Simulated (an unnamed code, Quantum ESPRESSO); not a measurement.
# puckered GeS, 1 layer in an electric field, part 2 of 6

How does puckered GeS, 1 layer respond to a gate-like field without added charge?

Quantum ESPRESSO 7.5; plane-wave DFT, LDA, GBRV ultrasoft pseudopotentials; geometry and cross-check by the unnamed code with PAW datasets.

So far: Starting point; Relaxation with the unnamed code.

### 3. Self-consistent run: no field

The zero-field run is the reference. tefield and dipfield are on already, so that all runs share k-points and boundary.

Level of this step: plane-wave DFT, LDA, GBRV ultrasoft pseudopotentials (Quantum ESPRESSO 7.5).

f0.in

```
&control
  prefix = 'f0'
  outdir = './out'
  pseudo_dir = './pseudo'
  calculation = 'scf'
  tprnfor = .true.
  tefield = .true.
  dipfield = .true.
/
&system
  ibrav = 0
  nat = 4
  ntyp = 2
  ecutwfc = 40
  ecutrho = 200
  occupations = 'smearing'
  smearing = 'fd'
  degauss = 0.004
  edir = 3
  emaxpos = 0.97
  eopreg = 0.04
  eamp = 0.0
/
&electrons
  conv_thr = 1e-09
  mixing_beta = 0.4
  electron_maxstep = 120
  mixing_mode = 'plain'
/
ATOMIC_SPECIES
  Ge  72.6300  ge_lda_v1.4.uspp.F.UPF
  S   32.0600  s_lda_v1.4.uspp.F.UPF
CELL_PARAMETERS angstrom
  4.54359089318401 0.00000000000000 -0.00000000000000
  0.00000000000000 3.63415670882300 0.00000000000000
  -0.00000000000000 0.00000000000000 19.44000000000000
ATOMIC_POSITIONS crystal
  Ge  0.069607640105 0.000000000000 0.433871187628
  S   0.430397805747 0.500000000000 0.445724041331
  S   0.930390427122 0.000000000000 0.554275580914
  Ge  0.569604127026 0.500000000000 0.566129190126
K_POINTS automatic
  8 8 1 0 0 0
```

The run is started by

```sh
$ OMP_NUM_THREADS=1 mpirun -n 4 pw.x -nk 4 -in f0.in > f0.out
```

The program printed:

```text
Program PWSCF v.7.5 starts
[citation notice left out]

     Parallel version (MPI & OpenMP), running on       4 processor cores
     Number of MPI processes:                 4
     Threads/MPI process:                     1

     MPI processes distributed on     1 nodes
[...]
Current dimensions of program PWSCF are:
     Max number of different atomic species (ntypx) = 10
     Max number of k-points (npk) =  40000
     Max angular momentum in pseudopotentials (lmaxx) =  4
     Presently no symmetry can be used with electric field

     K-points division:     npool     =       4
     Subspace diagonalization in iterative solution of the eigenvalue problem:
     a serial algorithm will be used

     G-vector sticks info
     --------------------
     sticks:   dense  smooth     PW     G-vecs:    dense   smooth      PW
     Sum         941     749    229               103581    74019   12109

     Using Slab Decomposition

     bravais-lattice index     =            0
     lattice parameter (alat)  =       8.5861  a.u.
     unit-cell volume          =    2166.1859 (a.u.)^3
     number of atoms/cell      =            4
     number of atomic types    =            2
     number of electrons       =        40.00
     number of Kohn-Sham states=           24
     kinetic-energy cutoff     =      40.0000  Ry
     charge density cutoff     =     200.0000  Ry
     scf convergence threshold =      1.0E-09
     mixing beta               =       0.4000
     number of iterations used =            8  plain     mixing
     Exchange-correlation=  SLA  PZ   NOGX NOGC
                           (   1   1   0   0   0   0   0)

     celldm(1)=   8.586142  celldm(2)=   0.000000  celldm(3)=   0.000000
     celldm(4)=   0.000000  celldm(5)=   0.000000  celldm(6)=   0.000000

     crystal axes: (cart. coord. in units of alat)
               a(1) = (   1.000000   0.000000  -0.000000 )
               a(2) = (   0.000000   0.799842   0.000000 )
               a(3) = (  -0.000000   0.000000   4.278554 )

     reciprocal axes: (cart. coord. in units 2 pi/alat)
               b(1) = (  1.000000 -0.000000  0.000000 )
               b(2) = ( -0.000000  1.250246 -0.000000 )
               b(3) = (  0.000000 -0.000000  0.233724 )

     PseudoPot. # 1 for Ge read from file:
     ./pseudo/ge_lda_v1.4.uspp.F.UPF
     Pseudo is Ultrasoft + core correction, Zval = 14.0
     Generated by new atomic code, or converted to UPF format
     Using radial grid of  873 points,  6 beta functions with:
                l(1) =   0
                l(2) =   0
                l(3) =   1
                l(4) =   1
                l(5) =   2
                l(6) =   2
     Q(r) pseudized with  8 coefficients,  rinner =    1.400   1.400   1.400
                                                       1.400   1.400

     PseudoPot. # 2 for S  read from file:
     ./pseudo/s_lda_v1.4.uspp.F.UPF
     Pseudo is Ultrasoft + core correction, Zval =  6.0
     Generated by new atomic code, or converted to UPF format
     Using radial grid of  907 points,  6 beta functions with:
                l(1) =   0
                l(2) =   0
                l(3) =   1
                l(4) =   1
                l(5) =   2
                l(6) =   2
     Q(r) pseudized with  8 coefficients,  rinner =    1.300   1.300   1.300
                                                       1.300   1.300

     atomic species   valence    mass     pseudopotential
     Ge               14.00    72.63000     Ge( 1.00)
     S                 6.00    32.06000     S ( 1.00)

     No symmetry found

   Cartesian axes

     site n.     atom                  positions (alat units)
         1        Ge     tau(   1) = (   0.0696076   0.0000000   1.8563414  )
         2        S      tau(   2) = (   0.4303978   0.3999212   1.9070545  )
         3        S      tau(   3) = (   0.9303904   0.0000000   2.3714981  )
         4        Ge     tau(   4) = (   0.5696041   0.3999212   2.4222144  )

     number of k points=    34  Fermi-Dirac smearing, width (Ry)=  0.0040
                       cart. coord. in units 2pi/alat
        k(    1) = (   0.0000000   0.0000000   0.0000000), wk =   0.0312500
        k(    2) = (   0.0000000   0.1562808   0.0000000), wk =   0.0625000
        k(    3) = (   0.0000000   0.3125616   0.0000000), wk =   0.0625000
        k(    4) = (   0.0000000   0.4688424   0.0000000), wk =   0.0625000
        k(    5) = (   0.0000000  -0.6251231   0.0000000), wk =   0.0312500
        k(    6) = (   0.1250000   0.0000000   0.0000000), wk =   0.0625000
        k(    7) = (   0.1250000   0.1562808   0.0000000), wk =   0.0625000
        k(    8) = (   0.1250000   0.3125616   0.0000000), wk =   0.0625000
        k(    9) = (   0.1250000   0.4688424   0.0000000), wk =   0.0625000
        k(   10) = (   0.1250000  -0.6251231   0.0000000), wk =   0.0625000
[...]
k(   34) = (  -0.5000000  -0.6251231   0.0000000), wk =   0.0312500

     Dense  grid:   103581 G-vectors     FFT dimensions: (  40,  32, 180)

     Smooth grid:    74019 G-vectors     FFT dimensions: (  36,  27, 150)

     Initial potential from superposition of free atoms

     starting charge      39.9985, renormalised to      40.0000

     negative rho (up, down):  3.170E-04 0.000E+00

     Adding external electric field

     Computed dipole along edir(3) :
        Dipole               -0.0000 Ry au,         -0.0000 Debye
        Dipole field         -0.0000 Ry au,

        Potential amp.        0.0000 Ry
        Total length         35.2668 bohr

     Starting wfcs are   26 randomized atomic wfcs

     Self-consistent Calculation

     iteration #  1     ecut=    40.00 Ry     beta= 0.40
     Davidson diagonalization with overlap
     ethr =  1.00E-02,  avg # of iterations =  2.3

     Threshold (ethr) on eigenvalues was too large:
     Diagonalizing with lowered threshold

     Davidson diagonalization with overlap
     ethr =  3.38E-04,  avg # of iterations =  3.1

     negative rho (up, down):  1.523E-04 0.000E+00

     Adding external electric field

     Computed dipole along edir(3) :
        Dipole                0.0005 Ry au,          0.0012 Debye
        Dipole field          0.0000 Ry au,

        Potential amp.       -0.0002 Ry
        Total length         35.2668 bohr

     total energy              =    -474.36628120 Ry
     estimated scf accuracy    <       0.13286497 Ry

     iteration #  2     ecut=    40.00 Ry     beta= 0.40
[...]
negative rho (up, down):  6.159E-05 0.000E+00

[...]
Dipole               -0.0010 Ry au,         -0.0026 Debye
[...]
total energy              =    -474.39234647 Ry
     estimated scf accuracy    <       0.01427786 Ry

     iteration #  3     ecut=    40.00 Ry     beta= 0.40
[...]
negative rho (up, down):  1.009E-04 0.000E+00

[...]
Dipole                0.0036 Ry au,          0.0092 Debye
[...]
total energy              =    -474.39251430 Ry
     estimated scf accuracy    <       0.00379103 Ry

     iteration #  4     ecut=    40.00 Ry     beta= 0.40
[...]
negative rho (up, down):  7.751E-05 0.000E+00

[...]
Dipole               -0.0075 Ry au,         -0.0191 Debye
[...]
total energy              =    -474.39287907 Ry
     estimated scf accuracy    <       0.00029024 Ry

     iteration #  5     ecut=    40.00 Ry     beta= 0.40
[...]
negative rho (up, down):  6.327E-05 0.000E+00

[...]
Dipole                0.0037 Ry au,          0.0094 Debye
[...]
total energy              =    -474.39293849 Ry
     estimated scf accuracy    <       0.00010629 Ry

     iteration #  6     ecut=    40.00 Ry     beta= 0.40
[...]
negative rho (up, down):  6.912E-05 0.000E+00

[...]
Dipole                0.0003 Ry au,          0.0007 Debye
[...]
total energy              =    -474.39295066 Ry
     estimated scf accuracy    <       0.00002776 Ry

     iteration #  7     ecut=    40.00 Ry     beta= 0.40
[...]
negative rho (up, down):  7.188E-05 0.000E+00

[...]
Dipole               -0.0001 Ry au,         -0.0001 Debye
[...]
total energy              =    -474.39295585 Ry
     estimated scf accuracy    <       0.00000231 Ry

     iteration #  8     ecut=    40.00 Ry     beta= 0.40
[...]
negative rho (up, down):  7.491E-05 0.000E+00

[...]
Dipole                0.0001 Ry au,          0.0002 Debye
[...]
total energy              =    -474.39295622 Ry
     estimated scf accuracy    <       0.00000053 Ry

     iteration #  9     ecut=    40.00 Ry     beta= 0.40
[...]
negative rho (up, down):  7.712E-05 0.000E+00

[...]
Dipole               -0.0001 Ry au,         -0.0002 Debye
[...]
total energy              =    -474.39295641 Ry
     estimated scf accuracy    <       0.00000023 Ry

     iteration # 10     ecut=    40.00 Ry     beta= 0.40
[...]
negative rho (up, down):  7.850E-05 0.000E+00

[...]
Dipole               -0.0000 Ry au,         -0.0000 Debye
[...]
total energy              =    -474.39295643 Ry
     estimated scf accuracy    <       0.00000002 Ry

     iteration # 11     ecut=    40.00 Ry     beta= 0.40
[...]
negative rho (up, down):  8.081E-05 0.000E+00

[...]
Dipole                0.0000 Ry au,          0.0001 Debye
[...]
End of self-consistent calculation

          k = 0.0000 0.0000 0.0000 (  9225 PWs)   bands (ev):

   -26.3669 -26.3598 -26.3583 -26.3553 -26.3299 -26.3225 -26.3174 -26.3135
   -26.3059 -26.3005 -16.0762 -14.3781  -9.8499  -7.1187  -6.3615  -5.5858
    -4.8912  -3.6178  -3.5762  -2.2000  -0.4035   0.6390   1.2080   2.1590

          k = 0.0000 0.1563 0.0000 (  9216 PWs)   bands (ev):

   -26.3655 -26.3596 -26.3578 -26.3560 -26.3294 -26.3226 -26.3180 -26.3145
   -26.3052 -26.3002 -15.9518 -14.3091  -9.9361  -7.3861  -6.2488  -5.5446
    -5.1603  -3.9708  -3.3840  -2.2708  -0.2696   0.9631   1.3082   1.8922

          k = 0.0000 0.3126 0.0000 (  9254 PWs)   bands (ev):

   -26.3639 -26.3622 -26.3556 -26.3537 -26.3281 -26.3230 -26.3193 -26.3169
   -26.3033 -26.2995 -15.5948 -14.1665 -10.1827  -8.1763  -5.9354  -5.7680
    -5.0166  -4.2181  -3.2122  -2.5290  -0.0703   0.1163   1.4124   1.4128

          k = 0.0000 0.4688 0.0000 (  9288 PWs)   bands (ev):

   -26.3653 -26.3649 -26.3521 -26.3502 -26.3264 -26.3238 -26.3205 -26.3193
   -26.3009 -26.2989 -15.0645 -14.1617 -10.3470  -9.1927  -5.7255  -5.5505
    -4.5878  -4.2544  -3.2157  -2.9552  -0.5481   0.2311   0.6229   0.9647

          k = 0.0000-0.6251 0.0000 (  9290 PWs)   bands (ev):

   -26.3661 -26.3661 -26.3496 -26.3496 -26.3250 -26.3249 -26.3207 -26.3207
   -26.2993 -26.2993 -14.5033 -14.5033 -10.0193 -10.0193  -5.4643  -5.4642
    -4.3211  -4.3210  -3.2493  -3.2493  -0.3681  -0.3681   0.6724   0.6724

          k = 0.1250 0.0000 0.0000 (  9227 PWs)   bands (ev):

   -26.3666 -26.3600 -26.3583 -26.3555 -26.3295 -26.3226 -26.3172 -26.3136
   -26.3058 -26.3008 -16.0098 -14.4223  -9.9422  -7.6269  -6.0311  -5.3273
    -4.8277  -3.5936  -3.3198  -2.4330  -0.2130   0.7068   0.9011   1.9981

[...]
the Fermi energy is    -1.3732 ev

!    total energy              =    -474.39295643 Ry
     estimated scf accuracy    <          8.9E-10 Ry
     smearing contrib. (-TS)   =      -0.00000000 Ry
     internal energy E=F+TS    =    -474.39295643 Ry

     The total energy is F=E-TS. E is the sum of the following terms:
     one-electron contribution =   -1520.20634114 Ry
     hartree contribution      =     778.11852712 Ry
     xc contribution           =    -131.05274588 Ry
     ewald contribution        =     398.74760347 Ry
     electric field correction =       0.00000000 Ry

     convergence has been achieved in  11 iterations

     negative rho (up, down):  8.081E-05 0.000E+00

     Forces acting on atoms (cartesian axes, Ry/au):

     atom    1 type  1   force =     0.00498071    0.00000069    0.01347981
     atom    2 type  2   force =    -0.00499007    0.00000072    0.00924992
     atom    3 type  2   force =    -0.00498251    0.00000030   -0.00926890
     atom    4 type  1   force =     0.00499187   -0.00000171   -0.01346083

     Total force =     0.025176     Total SCF correction =     0.000113

[...]
=------------------------------------------------------------------------------=
   JOB DONE.
=------------------------------------------------------------------------------=
```

Numbers from this step:

| Item | Value |
| --- | --- |
| free energy | -6454.4450 eV |
| Fermi energy | -1.373 eV |
| dipole along the normal | 2.08e-5 e·Å |
| valence top, on the run's zero | -2.200 eV |
| conduction bottom, on the run's zero | -0.5481 eV |
| gap by band count | 1.652 eV |

The run needed 11 iterations to bring the estimated error under 1e-09 Ry; the largest force on any atom, held or free, is 0.37 eV/Å.

### 4. Electrostatic potential

The vacuum level is read from the electrostatic potential (plot_num = 11), averaged over planes.

f0.pot.in

```
&inputpp
  prefix = 'f0'
  outdir = './out'
  filplot = 'f0.pot.dat'
  plot_num = 11
/
```

The run is started by

```sh
$ OMP_NUM_THREADS=1 mpirun -n 4 pp.x -in f0.pot.in > f0.pot.out
```

This step gave:

* slope of the potential above: 1.37e-5 eV/Å
* upper vacuum line continued to the top atoms, over the valence top: 5.345 eV
* slope of the potential below: -1.87e-5 eV/Å
* lower vacuum line continued to the bottom atoms, over the valence top: 5.346 eV
* vacuum level at the upper face over the valence top of the mesh: 5.345 eV
* vacuum level at the lower face over the valence top of the mesh: 5.346 eV

The vacuum is flat to 0.1 meV/Å, so its level is well defined. Inside the slab the curve depends on the local part of the pseudopotentials; only the vacuum level has a meaning of its own.

(Continued in part 3 of 6.)

[Logs are printed without paths, hosts, clocks, repeated set-up lines and the standing remarks that a program may print on its own settings, such as how far it seeks lower states.]

[Hosts, paths, dates, database ids (printed as entryN), source tags and the programs' standing remarks are cut or masked in the printed files.]

[Maps of the electrostatic potential energy from the unnamed code leave out the sawtooth potential of an applied field or a dipole correction, so their vacuum need not be flat; planar profiles and work functions include it.]
